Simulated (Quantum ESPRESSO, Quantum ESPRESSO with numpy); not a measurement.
Entries from a set of simulations; values are calculated unless marked as measured.

```xyz
16
Lattice="3.859 2.228 6.301 -3.859 2.228 6.301 0.000 -4.456 6.301" Properties=species:S:1:pos:R:3 pbc="T T T" subject="Si7Ge (alloy, x = 0.125, one random ordering in a cell of 16 atoms, cell built by hand): band edges, effective masses and transport" method="DFT PBEsol, scalar-relativistic, plane waves, GBRV ultrasoft pseudopotentials" program="Quantum ESPRESSO 7.5 and Quantum ESPRESSO with numpy post-processing" settings_of_one_run="cutoff 45 Ry, 6×6×6 k-mesh, fixed occupations, SCF threshold 1.00e-11 Ry" cost="8 runs, 37 min in all on 4 MPI ranks of Arm Neoverse V2, shared host (the runs of this entry)" notes="The structure was built from a prototype and need not be the compound’s stable phase. At 300 K and 1e18 cm⁻³ the holes give a Lorenz number of 2.34e-8 V²/K², against 1.86e-8 for one parabolic band: non-parabolic or further bands raise it, and so does an edge that the interpolation resolves poorly, so the value is rough. Semilocal functionals usually give gaps that are too small, and light masses that are too light along with them. Spin–orbit coupling is left out, which can shift and split bands of the heavier elements." gap="0.405 eV, direct" valence_band_maximum="Γ" conduction_band_minimum="Γ" hole_masses_along_100_from_the_top_branch_down_m="" hole_masses_along_001_from_the_top_branch_down_m="0.662, 0.662, 0.0868" seebeck_coefficient_at_300_k_n_type_1e19_cm_minus3_x_y_z="-300, -300, -310 µV/K" seebeck_coefficient_at_300_k_p_type_1e19_cm_minus3_x_y_z="335, 335, 325 µV/K"
Si    0.000    2.204    9.854
Si    0.000    0.000   12.971
Si   -1.909   -1.102    9.854
Si   -1.929    1.113    6.695
Si    1.909   -1.102    9.854
Si    1.929    1.113    6.695
Ge    0.000    0.000    3.545
Si    0.000   -2.227    6.695
Ge    0.000    0.000   15.359
Si    0.000    2.227   12.209
Si   -1.909    1.102    9.050
Si   -1.929   -1.113   12.209
Si    1.909    1.102    9.050
Si    1.929   -1.113   12.209
Si    0.000   -2.204    9.050
Si    0.000    0.000    5.933
```

[Launcher and loader lines and one remark on files are left out of these logs.]

[Logs are printed without paths, hosts, clocks, repeated set-up lines and the standing remarks that a program may print on its own settings, such as how far it seeks lower states.]

[Hosts, paths, dates, database ids (printed as entryN), source tags and the programs' standing remarks are cut or masked in the printed files.]
